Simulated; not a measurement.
# The (110) face of bcc Mo (6-atom slab): surface electronic structure, part 3 of 3

Wanted: the bands by layer, the work function or ionisation potential, and valence spectra of the (110) face of bcc Mo (6-atom slab).

DFT, PBEsol, plane-wave PAW, scalar-relativistic; PAW set soft_1.

So far, work function, upper face (eV): step 2 (relaxing the atoms) 4.62.

## Step 3: Layer-resolved bands, DOS and potential (continued)

Shapes are the site's partial DOS without matrix elements, which overweights lines from ligand s bands. The intensity, Mo L-beta2 by emission energy less the core level's binding energy, zero at the Fermi level; read off at these points:

emission energy less the core level's binding energy (eV), intensity, Mo L-beta2 (% of the unpolarised maximum) and a bar:
```
    -8.88        5.9 
    -8.57        6.6 
    -8.28        7.4 
    -8.07        8.1 #
    -7.78        9.3 #
    -7.47       10.7 ##
    -7.17       12.6 ##
    -6.97       14.1 ###
    -6.67       16.9 ####
    -6.38       20.7 #####
    -6.08       25.6 ######
    -5.78       31.9 ########
    -5.58       37.0 ##########
    -5.28       45.7 #############
    -4.97       55.4 ################
    -4.67       65.1 ###################
    -4.38       74.1 ######################
    -4.17       79.6 #######################
    -3.88       86.8 ##########################
    -3.58       92.7 ############################
    -3.27       97.1 #############################
    -3.08       99.0 ##############################
    -2.77      100.0 ##############################
    -2.48       99.0 ##############################
    -2.17       96.6 #############################
    -1.88       93.1 ############################
    -1.68       89.9 ###########################
    -1.38       83.7 #########################
    -1.07       76.0 ######################
    -0.78       67.2 ####################
    -0.47       57.9 #################
    -0.28       51.5 ###############
     0.03       41.9 ###########
     0.33       33.2 #########
     0.62       26.0 ######
     0.82       22.2 #####
     1.12       17.8 ####
     1.43       14.6 ###
```

Window up to -0.1 eV. Shell moments, by row:

| element | shell | occupied states an atom | centre of occupied part (eV) | rms width of occupied part (eV) | centre up to the window's top (eV) | rms width up to the window's top (eV) |
| --- | --- | --- | --- | --- | --- | --- |
| Mo | 5s | 0.7138 | -3.622 | 1.845 | -3.614 | 1.851 |
| Mo | 5p* | 0.157 | -2.302 | 1.517 | -2.287 | 1.524 |
| Mo | 4d | 5.131 | -2.732 | 1.347 | -2.723 | 1.354 |

Recipe: projected DOS times atomic cross section and asymmetry factor (unpolarised light, 60° from the beam), occupied states only, Fermi edge at 20 K, a Lorentzian width of 0.05 eV growing by 0.08 eV per eV of binding energy, and a resolution of 0.35 eV. Each atom is damped by exp[−depth/(λ cos θ)], θ = 0° from the normal, λ from the universal curve. Curves are cut 10 eV under the photon energy, above any shell that the free atom's threshold puts out of reach, or at the lower edge of the window: 8.9 eV at 21.2 eV, 8.9 eV at 60 eV, 8.9 eV at 250 eV, 8.9 eV at 1486.7 eV and 8.9 eV at 8047.8 eV. A star in tables and legends marks shells that hold the states left over by the projection (1.3 % of the filled ones), a stand-in for orbitals that the files don't project on. Matrix elements of the solid and inelastic losses aren't modelled, nor non-dipole terms, which matter above 3 keV.

How the area divides among the shells (%):

| shell | 21.2 eV | 60 eV | 250 eV | 1486.7 eV | 8047.8 eV |
| --- | --- | --- | --- | --- | --- |
| Mo 5s | 0.1 | 1.4 | 1.5 | 3.6 | 30.9 |
| Mo 4d | 99.9 | 98.6 | 98.4 | 96.1 | 68.0 |

Cross sections used, in Mb an electron:

| shell | 21.2 eV | 60 eV | 250 eV | 1486.7 eV | 8047.8 eV |
| --- | --- | --- | --- | --- | --- |
| Mo 5s | 0.022 | 0.023 | 0.0041 | 2.2e-4 | 7.6e-6 |
| Mo 4d | 5.0 | 0.24 | 0.040 | 8.4e-4 | 2.5e-6 |

Regions along c: top from 14.8 to 22.0 Å, middle from 10.3 to 14.8 Å.

States with weight above 0.08 nearest the zero at (½,0) of the zone, within the window kept, -7.1 to 0.2 eV (levels that the program groups as degenerate share a row):

| E (eV) | weight, total | weight, top | weight, middle |
| --- | --- | --- | --- |
| -5.26 | 2.00 | 0.50 | 1.00 |
| -4.79 | 2.00 | 0.83 | 0.34 |
| -4.03 | 2.00 | 0.65 | 0.70 |
| -3.40 | 2.00 | 0.39 | 1.23 |
| -3.10 | 2.00 | 0.84 | 0.32 |
| -2.78 | 2.00 | 0.75 | 0.50 |
| -1.27 | 2.00 | 0.64 | 0.73 |
| -0.11 | 2.00 | 0.70 | 0.59 |

States with weight above 0.08 nearest the zero at Γ of the zone, within the window kept, -7.1 to 0.2 eV (levels that the program groups as degenerate share a row):

| E (eV) | weight, total | weight, top | weight, middle |
| --- | --- | --- | --- |
| -2.13 | 1.00 | 0.24 | 0.52 |
| -1.61 | 1.00 | 0.47 | 0.07 |
| -1.53 | 1.00 | 0.14 | 0.72 |
| -1.45 | 1.00 | 0.30 | 0.40 |
| -1.40 | 1.00 | 0.31 | 0.38 |
| -1.34 | 1.00 | 0.27 | 0.47 |
| -1.27 | 1.00 | 0.45 | 0.10 |
| -1.24 | 1.00 | 0.49 | 0.02 |
| -0.81 | 1.00 | 0.44 | 0.11 |
| -0.47 | 1.00 | 0.32 | 0.35 |

States with weight above 0.08 nearest the zero at (0,½) of the zone, within the window kept, -7.1 to 0.2 eV (levels that the program groups as degenerate share a row):

| E (eV) | weight, total | weight, top | weight, middle |
| --- | --- | --- | --- |
| -4.88 | 1.00 | 0.42 | 0.15 |
| -4.83 | 1.00 | 0.31 | 0.37 |
| -4.39 | 1.00 | 0.40 | 0.20 |
| -4.22 | 1.00 | 0.36 | 0.27 |
| -3.82 | 1.00 | 0.31 | 0.38 |
| -3.36 | 1.00 | 0.26 | 0.48 |
| -2.77 | 1.00 | 0.44 | 0.12 |
| -2.43 | 1.00 | 0.31 | 0.37 |
| -1.44 | 1.00 | 0.29 | 0.42 |
| -0.75 | 1.00 | 0.36 | 0.29 |

States with weight above 0.08 nearest the zero at (½,½) of the zone, within the window kept, -7.1 to 0.2 eV (levels that the program groups as degenerate share a row):

| E (eV) | weight, total | weight, top | weight, middle |
| --- | --- | --- | --- |
| -5.26 | 2.00 | 0.50 | 1.00 |
| -4.79 | 2.00 | 0.83 | 0.34 |
| -4.03 | 2.00 | 0.65 | 0.70 |
| -3.40 | 2.00 | 0.39 | 1.23 |
| -3.10 | 2.00 | 0.84 | 0.32 |
| -2.78 | 2.00 | 0.75 | 0.50 |
| -1.27 | 2.00 | 0.64 | 0.73 |
| -0.11 | 2.00 | 0.70 | 0.59 |

The largest force component on a free atom is 0.042 eV/Å, a little over the usual target of 0.03 eV/Å. At the Fermi level the DOS is 4.69 states/eV a cell, and on the broadened curves Mo 4d holds 86 % of the total there.

## Step 4: Summary of results

| Item | Value |
| --- | --- |
| work function | 4.65 eV |
| states held at the top | -1.24 eV at Γ (49 % on each face) |
| Mo 4d centre of the filled part above −10 eV, from the plotted curve, layer 3 | -2.89 eV |
| Mo 4d centre of the filled part above −10 eV, from the plotted curve, middle | -2.89 eV |
| Mo 4d centre of the filled part above −10 eV, from the plotted curve, layer 1 | -2.37 eV |

**Reading.** The Fermi level of the (110) face of bcc Mo (6-atom slab) lies 4.65 eV below the vacuum. 1 level of weight over 0.3 between −3.0 and 0.2 eV at the labelled points keeps to the outer layers (over 36 % in the top region, under 6 % in the middle), as surface states do (in so thin a slab a quantum-well level with a node in the middle can look the same); it lies at -1.24 eV (Γ). In the main run, from 1486.7 eV towards hard X-rays the Mo 5s share grows by 27 points, as its cross section falls more slowly with photon energy than those of the shells it gains on. Small or evenly spaced maxima in the DOS and spectra can be ripples of the k-mesh or the slab's few quantum-well levels. The slab's own atoms span 10.8 Å, so bulk bands appear as a few quantum-well levels, and states of the two faces can mix.

What the underlying runs cost (PBEsol, Mo, 6 atoms, cutoff 420 eV), all on 4 threads of Intel Xeon at 2.60GHz (Ice Lake), shared host:

| run | k-mesh | wall time |
| --- | --- | --- |
| relaxation of atoms | 14×14×1 | 31 s |
| SCF, states at listed k-points and DOS | 16×16×1 | 14 s |

[Logs are printed without paths, hosts, clocks, repeated set-up lines and the standing remarks that a program may print on its own settings, such as how far it seeks lower states.]

[Hosts, paths, dates, database ids (printed as entryN), source tags and the programs' standing remarks are cut or masked in the printed files.]

[Maps of the electrostatic potential energy from the program leave out the sawtooth potential of an applied field or a dipole correction, so their vacuum need not be flat; work functions include it.]
